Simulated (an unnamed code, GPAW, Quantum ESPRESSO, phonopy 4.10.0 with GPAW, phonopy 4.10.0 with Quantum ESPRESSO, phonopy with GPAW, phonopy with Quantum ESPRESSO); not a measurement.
## NiTe2 (P-3m1): what a setting does to phonons from forces

Wanted: convergence of finite-displacement phonons of NiTe2 (P-3m1).

Method: DFT LDA, plane waves, GBRV ultrasoft pseudopotentials (first level), in Quantum ESPRESSO 7.5.

This is a report of a sequence of runs, with most program output left out.

### Step 1. Set-up

The cell holds 3 atoms: 1 Ni and 2 Te. Its edges and angles: a = 3.680 Å, b = 3.680 Å, c = 20.000 Å, α = 90.0°, β = 90.0°, γ = 120.0°. Vacuum lies along c.

### Step 2. A first look

A cheap run with smearing and empty bands tells whether the crystal has a gap, which sets the smearing width and the k meshes later on.

This step: DFT LDA, scalar-relativistic, plane waves, PAW; PAW set soft_1 (unnamed code).

input.yaml reads:

```yaml
crystal:
  lattice:
    - [3.68, 0.0, 0.0]
    - [-1.84, 3.18697, 0.0]
    - [0.0, 0.0, 20.0]
  atoms:
    - { symbol: Ni, position: [0.0, 0.0, 0.5] }
    - { symbol: Te, position: [0.333333, 0.666667, 0.5828] }
    - { symbol: Te, position: [0.666667, 0.333333, 0.4172] }
kpoints:
  mp_grid: { grid: [6, 6, 1] }
hamiltonian:
  xc: lda
  pseudopotentials: { kind: paw, paw: { folder: soft_1 }, xc_functional: pbe }
scf:
  occupations: { method: gaussian, width: 0.1 }
output:
  forces: true
  stress: true
  eigenvalues: true
```

Run with:

```console
$ dft run input.yaml --threads 4 --pin off --max-ram 9216MiB --backend cpu --events-out ev --progress --plain --runs-dir out
```

Run time: 1.6 s. Hardware: 4 threads of Intel Xeon at 2.70GHz, shared host; peak memory 0.52 GiB.

Numbers from this step:

| Item | Value |
| --- | --- |
| gap on the k-mesh | 0 eV |
| area per atom | 3.909 Å² |

No gap opens on this mesh, so smearing is kept.

### Step 3. The level's own cell, Quantum ESPRESSO LDA

A level has its own equilibrium cell, which is sought here; levels that aren't relaxed below take the first one's cell. Plane waves with GBRV ultrasoft potentials: the basis doesn't move with the atoms and converges with the cutoff.

This step: DFT LDA, plane waves, GBRV ultrasoft pseudopotentials (Quantum ESPRESSO 7.5).

relax.py reads:

```python
import os
import numpy as np
from ase.io import read, write
from ase.calculators.espresso import Espresso, EspressoProfile
from ase.constraints import FixSymmetry
from ase.optimize import BFGS
from ase.filters import FrechetCellFilter

def calculator(label):
    return Espresso(profile=EspressoProfile(command='mpirun -n 4 pw.x -nk 4', pseudo_dir=os.path.abspath('pseudo')), directory=label,
                    pseudopotentials={'Ni': 'Ni.upf', 'Te': 'Te.upf'}, kpts=(15, 15, 1),
                    input_data=dict(ecutwfc=61.0, ecutrho=366.0, occupations='smearing', smearing='fd', degauss=0.00735, conv_thr=1e-10,
                                    mixing_beta=0.7, electron_maxstep=200, tprnfor=True, tstress=True, disk_io='none'))

atoms = read('POSCAR')
atoms.set_constraint(FixSymmetry(atoms, symprec=1e-3))
atoms.calc = calculator('relax')
opt = BFGS(FrechetCellFilter(atoms, mask=[1, 1, 0, 0, 0, 1]), trajectory='relax.traj')
if not opt.run(fmax=0.002, steps=80):
    raise RuntimeError('relaxation not converged')
print('cell', atoms.cell.cellpar().round(4), 'volume per atom', round(atoms.get_volume() / len(atoms), 4))
```

POSCAR reads:

```
Ni Te
 1.0000000000000000
     3.6800000000000002    0.0000000000000000    0.0000000000000000
    -1.8400000000000001    3.1869700000000001    0.0000000000000000
     0.0000000000000000    0.0000000000000000   20.0000000000000000
 Ni  Te 
   1   2
Direct
  0.0000000000000000  0.0000000000000000  0.5000000000000000
  0.3333329999999999  0.6666669999999999  0.5828000000000000
  0.6666670000000000  0.3333330000000000  0.4172000000000001
```

Run with:

```console
$ python relax.py
```

Relaxation path:

```
step  energy less that of the first step (eV)  largest force (eV/Å)  volume (Å³)
   1                                   0.0000                1.6475       234.56
   2                                  -0.1379                1.4745       231.10
   3                                  -0.4093                0.6567       208.41
   4                                  -0.4859                0.3674       217.04
   5                                  -0.4928                0.1948       215.74
   6                                  -0.4953                0.1298       215.72
   7                                  -0.5027                0.0009       216.90
   8                                  -0.5147                0.1295       220.62
   9                                  -0.5281                0.1688       227.10
  10                                  -0.5333                0.0925       231.40
  11                                  -0.5342                0.0036       231.07
  12                                  -0.5342                0.0001       231.09
```

```
cell as run  before  after  change
      a (Å)   3.680  3.653  -0.7 %
      b (Å)   3.680  3.653  -0.7 %
```

The atoms that moved most (Å, along periodic axes as changes of fractional coordinates times the final cell, across vacuum about the mean position):

```
atom     dx     dy      dz  length
 Te2  0.000  0.000  -0.261   0.261
 Te3  0.000  0.000   0.261   0.261
```

Final coordinates:

```xyz
3
Lattice="3.6527 0.0000 0.0000 -1.8263 3.1633 0.0000 0.0000 0.0000 20.0000" Properties=species:S:1:pos:R:3
Ni    0.0000    0.0000   10.0000
Te    0.0000    2.1089   11.3952
Te    1.8263    1.0544    8.6048
```

Numbers from this step:

- area per atom: 3.851 Å²

The cutoff is raised for this step, since the stress converges more slowly than the forces and a low one would shrink the cell.

### Step 4. Displaced cells, Quantum ESPRESSO LDA (own cell)

At the zone centre all cells move alike, so single atoms of the unit cell are moved, by 0.02 Å along the few directions that symmetry leaves unlike. A plane-wave run of another program serves as the yardstick of the series.

forces.py reads:

```python
import os
import numpy as np
from ase.io import read, write
from ase.calculators.espresso import Espresso, EspressoProfile
from glob import glob

def calculator(label):
    return Espresso(profile=EspressoProfile(command='mpirun -n 4 pw.x -nk 4', pseudo_dir=os.path.abspath('pseudo')), directory=label,
                    pseudopotentials={'Ni': 'Ni.upf', 'Te': 'Te.upf'}, kpts=(15, 15, 1),
                    input_data=dict(ecutwfc=45.0, ecutrho=270.0, occupations='smearing', smearing='fd', degauss=0.00735, conv_thr=1e-10,
                                    mixing_beta=0.7, electron_maxstep=200, tprnfor=True, tstress=False, disk_io='none'))

forces = []
for name in sorted(glob('POSCAR-*')):
    atoms = read(name, format='vasp')
    atoms.calc = calculator(name.replace('POSCAR', 'disp'))
    forces.append(atoms.get_forces())
    print(name, 'energy', round(atoms.get_potential_energy(), 6), 'eV  largest force', round(float(abs(forces[-1]).max()), 5), 'eV/A', flush=True)
np.save('forces.npy', np.array(forces))
```

POSCAR reads:

```
Ni Te
 1.0000000000000000
     3.6526555764005249    0.0000000000000000    0.0000000000000000
    -1.8263277882002620    3.1632925204377460    0.0000000000000000
     0.0000000000000000    0.0000000000000000   20.0000000000000000
 Ni  Te 
   1   2
Direct
  0.0000000000000000  0.0000000000000000  0.5000000000000000
  0.3333333333333333  0.6666666666666666  0.5697603000000000
  0.6666666666666666  0.3333333333333333  0.4302397000000000
```

displace.py reads:

```python
import phonopy
from phonopy.interface.calculator import read_crystal_structure, write_supercells_with_displacements

cell, info = read_crystal_structure('POSCAR', interface_mode='vasp')
ph = phonopy.Phonopy(cell, supercell_matrix=[1, 1, 1], primitive_matrix='P')
ph.generate_displacements(distance=0.02, is_diagonal=False)
write_supercells_with_displacements('vasp', ph.supercell, ph.supercells_with_displacements)
ph.save('phonopy_disp.yaml')
print(len(ph.supercells_with_displacements), 'displaced supercells of', len(ph.supercell), 'atoms')
```

Run with:

```console
$ python displace.py
$ python forces.py
```

The largest force components lie between 0.11 and 0.22 eV/Å. The forces are taken at 45 Ry, well under the cutoff of the relaxation, so they carry a larger basis error.

### Step 5. From forces to phonons, Quantum ESPRESSO LDA (own cell)

Forces over shifts give the constants, symmetry fills in the rest, and the drift of the forces is removed so that the acoustic modes vanish at Γ.

phonons.py reads:

```python
import numpy as np
import phonopy

ph = phonopy.load('phonopy_disp.yaml', produce_fc=False, is_nac=False)
f = np.load('forces.npy')
ph.forces = f - f.mean(axis=1, keepdims=True)
ph.produce_force_constants()
ph.symmetrize_force_constants()
ph.run_qpoints([[0, 0, 0]])
print('THz', np.round(ph.qpoints.frequencies[0], 3))
ph.set_irreps([0, 0, 0], degeneracy_tolerance=0.05)
ph.show_irreps()
```

Run with:

```console
$ python phonons.py
```

Worked out from the results:

```yaml
highest_optical_zone_centre_mode_no_lo_to_term: 248.4 cm⁻¹
lowest_optical_zone_centre_mode: 108.8 cm⁻¹
```

No LO-TO term; unit eigenvectors of the mass-weighted matrix. The modes at Γ (shares of kinetic energy by element, %):

```
mode  frequency (cm⁻¹)  Ni %  Te %
   1               0.0    19    81
   2               0.0    19    81
   3               0.0    19    81
   4             108.8     0   100
   5             108.8     0   100
   6             139.8     0   100
   7             241.1    81    19
   8             241.1    81    19
   9             248.4    81    19
```

Displacements in mode 5 (108.8 cm⁻¹), the largest set to 1:
```
Ni1  0.00  0.00  0.00
Te2  1.00  0.74  0.00
Te3 -1.00 -0.74  0.00
```

Displacements in mode 9 (248.4 cm⁻¹), the largest set to 1:
```
Ni1  0.00  0.00  1.00
Te2  0.00  0.00 -0.23
Te3  0.00  0.00 -0.23
```

The lowest optical mode at Γ lies at 109 cm⁻¹.

### Step 6. Displaced cells, cutoff 800 eV

The cutoff sets the plane-wave basis or, with atomic orbitals, the real-space grid on which the energy ripples as atoms move; second derivatives magnify both errors, so it is scanned. Plane waves don't move with the atoms and converge with the cutoff; the PAW setups add fixed atomic parts.

This step: DFT LDA, scalar-relativistic, plane waves, GPAW PAW setups (GPAW 26.7.0).

forces.py reads:

```python
import os
import numpy as np
from ase.io import read, write
from gpaw import GPAW, PW, FermiDirac
from glob import glob
from ase.parallel import parprint, world

def calculator(label):
    return GPAW(mode=PW(800), xc='LDA', kpts={'size': (15, 15, 1), 'gamma': True}, occupations=FermiDirac(0.1),
                convergence={'forces': 1e-4, 'density': 1e-7}, maxiter=200, txt=label + '.txt')

forces = []
for name in sorted(glob('POSCAR-*')):
    atoms = read(name, format='vasp')
    atoms.calc = calculator(name.replace('POSCAR', 'disp'))
    forces.append(atoms.get_forces())
    parprint(name, 'energy', round(atoms.get_potential_energy(), 6), 'eV  largest force', round(float(abs(forces[-1]).max()), 5), 'eV/A', flush=True)
if world.rank == 0:
    np.save('forces.npy', np.array(forces))
```

POSCAR is that of step 4.

displace.py is that of step 4.

Run with:

```console
$ python displace.py
$ mpirun -n 4 gpaw python forces.py
```

The largest force components lie between 0.27 and 0.44 eV/Å.

### Step 7. From forces to phonons, cutoff 800 eV

phonons.py is that of step 5.

Run with:

```console
$ python phonons.py
```

The highest optical mode goes from 248 cm⁻¹ in the first run to 239 cm⁻¹ in the same cell.

### Step 8. The two compared: Quantum ESPRESSO LDA GBRV ultrasoft 45 (own cell) and GPAW LDA 800

Modes are matched by rank at each shared wavevector, so modes of unlike symmetry can be paired where their order differs.

Numbers from this step:

| Property | Result |
| --- | --- |
| root-mean-square difference | 8.69 cm⁻¹ |
| largest difference | 11.93 cm⁻¹ |

Mode numbers are those of the first run; the acoustic modes at Γ are left out. Frequencies side by side, by row:

```
q (reciprocal lattice)  mode  Quantum ESPRESSO LDA GBRV ultrasoft 45 (own cell) (cm⁻¹)  GPAW LDA 800 (cm⁻¹)
                 0 0 0     4                                                     108.8                103.3
                 0 0 0     5                                                     108.8                103.3
                 0 0 0     6                                                     139.8                135.6
                 0 0 0     7                                                     241.1                229.2
                 0 0 0     8                                                     241.1                229.2
                 0 0 0     9                                                     248.4                  239
```

The largest difference on the solved modes is 11.9 cm⁻¹, 4.8 % of the first level's highest frequency, between 241 and 229 cm⁻¹ as paired by rank.

### Step 9. Displaced cells, cutoff 200 eV

Changes to forces.py since step 6:

```diff
@@ -8,3 +8,3 @@
 def calculator(label):
-    return GPAW(mode=PW(800), xc='LDA', kpts={'size': (15, 15, 1), 'gamma': True}, occupations=FermiDirac(0.1),
+    return GPAW(mode=PW(200), xc='LDA', kpts={'size': (15, 15, 1), 'gamma': True}, occupations=FermiDirac(0.1),
                 convergence={'forces': 1e-4, 'density': 1e-7}, maxiter=200, txt=label + '.txt')
```

POSCAR is that of step 6.

displace.py is that of step 6.

Run with:

```console
$ python displace.py
$ mpirun -n 4 gpaw python forces.py
```

The largest force components lie between 0.20 and 0.37 eV/Å.

### Step 10. Force constants by phonopy, cutoff 200 eV

phonons.py is that of step 7.

Run with:

```console
$ python phonons.py
```

The highest optical mode goes from 248 cm⁻¹ in the first run to 243 cm⁻¹ in the same cell.

### Step 11. The two compared: Quantum ESPRESSO LDA GBRV ultrasoft 45 (own cell) and GPAW LDA 200

Modes are paired by rank here, not by symmetry.

Numbers from this step:

```yaml
root_mean_square_difference: 6.48 cm⁻¹
largest_difference: 9.08 cm⁻¹
```

Mode numbers are those of the first run; the acoustic modes at Γ are left out. Frequencies side by side, by row:

```
q (reciprocal lattice)  mode  Quantum ESPRESSO LDA GBRV ultrasoft 45 (own cell) (cm⁻¹)  GPAW LDA 200 (cm⁻¹)
                 0 0 0     4                                                     108.8                104.4
                 0 0 0     5                                                     108.8                104.4
                 0 0 0     6                                                     139.8                136.1
                 0 0 0     7                                                     241.1                232.1
                 0 0 0     8                                                     241.1                232.1
                 0 0 0     9                                                     248.4                242.7
```

The largest difference on the solved modes is 9.1 cm⁻¹, 3.7 % of the first level's highest frequency, between 241 and 232 cm⁻¹ as paired by rank.

### Step 12. Forces on displaced atoms, cutoff 300 eV

Changes to forces.py since step 9:

```diff
@@ -8,3 +8,3 @@
 def calculator(label):
-    return GPAW(mode=PW(200), xc='LDA', kpts={'size': (15, 15, 1), 'gamma': True}, occupations=FermiDirac(0.1),
+    return GPAW(mode=PW(300), xc='LDA', kpts={'size': (15, 15, 1), 'gamma': True}, occupations=FermiDirac(0.1),
                 convergence={'forces': 1e-4, 'density': 1e-7}, maxiter=200, txt=label + '.txt')
```

POSCAR is that of step 9.

displace.py is that of step 9.

Run with:

```console
$ python displace.py
$ mpirun -n 4 gpaw python forces.py
```

The largest force components lie between 0.26 and 0.43 eV/Å.

### Step 13. From forces to phonons, cutoff 300 eV

phonons.py is that of step 10.

Run with:

```console
$ python phonons.py
```

The highest optical mode goes from 248 cm⁻¹ in the first run to 240 cm⁻¹ in the same cell.

### Step 14. Side by side: Quantum ESPRESSO LDA GBRV ultrasoft 45 (own cell) and GPAW LDA 300

Numbers from this step:

```yaml
root_mean_square_difference: 7.97 cm⁻¹
largest_difference: 11.12 cm⁻¹
```

Mode numbers are those of the first run; the acoustic modes at Γ are left out. Frequencies side by side, by row:

```
q (reciprocal lattice)  mode  Quantum ESPRESSO LDA GBRV ultrasoft 45 (own cell) (cm⁻¹)  GPAW LDA 300 (cm⁻¹)
                 0 0 0     4                                                     108.8                103.9
                 0 0 0     5                                                     108.8                103.9
                 0 0 0     6                                                     139.8                136.3
                 0 0 0     7                                                     241.1                  230
                 0 0 0     8                                                     241.1                  230
                 0 0 0     9                                                     248.4                239.9
```

The largest difference on the solved modes is 11.1 cm⁻¹, 4.5 % of the first level's highest frequency, between 241 and 230 cm⁻¹ as paired by rank.

### Step 15. Displaced cells, cutoff 400 eV

Changes to forces.py since step 12:

```diff
@@ -8,3 +8,3 @@
 def calculator(label):
-    return GPAW(mode=PW(300), xc='LDA', kpts={'size': (15, 15, 1), 'gamma': True}, occupations=FermiDirac(0.1),
+    return GPAW(mode=PW(400), xc='LDA', kpts={'size': (15, 15, 1), 'gamma': True}, occupations=FermiDirac(0.1),
                 convergence={'forces': 1e-4, 'density': 1e-7}, maxiter=200, txt=label + '.txt')
```

POSCAR is that of step 12.

displace.py is that of step 12.

Run with:

```console
$ python displace.py
$ mpirun -n 4 gpaw python forces.py
```

The largest force components lie between 0.28 and 0.45 eV/Å.

### Step 16. Force constants by phonopy, cutoff 400 eV

phonons.py is that of step 13.

Run with:

```console
$ python phonons.py
```

The highest optical mode goes from 248 cm⁻¹ in the first run to 239 cm⁻¹ in the same cell.

### Step 17. The two compared: Quantum ESPRESSO LDA GBRV ultrasoft 45 (own cell) and GPAW LDA 400

Worked out from the results:

```
root-mean-square difference : 8.69 cm⁻¹
largest difference          : 11.92 cm⁻¹
```

Mode numbers are those of the first run; the acoustic modes at Γ are left out. Frequencies side by side, by row:

```
q (reciprocal lattice)  mode  Quantum ESPRESSO LDA GBRV ultrasoft 45 (own cell) (cm⁻¹)  GPAW LDA 400 (cm⁻¹)
                 0 0 0     4                                                     108.8                103.3
                 0 0 0     5                                                     108.8                103.3
                 0 0 0     6                                                     139.8                135.6
                 0 0 0     7                                                     241.1                229.2
                 0 0 0     8                                                     241.1                229.2
                 0 0 0     9                                                     248.4                  239
```

The largest difference on the solved modes is 11.9 cm⁻¹, 4.8 % of the first level's highest frequency, between 241 and 229 cm⁻¹ as paired by rank.

(Continued in part 2 of 2.)

[Host names and launcher messages were left out of these logs when they were recorded.]

[Logs are printed without paths, hosts, clocks, repeated set-up lines and the standing remarks that a program may print on its own settings, such as how far it seeks lower states.]

[Hosts, paths, dates, database ids (printed as entryN), source tags and the programs' standing remarks are cut or masked in the printed files.]
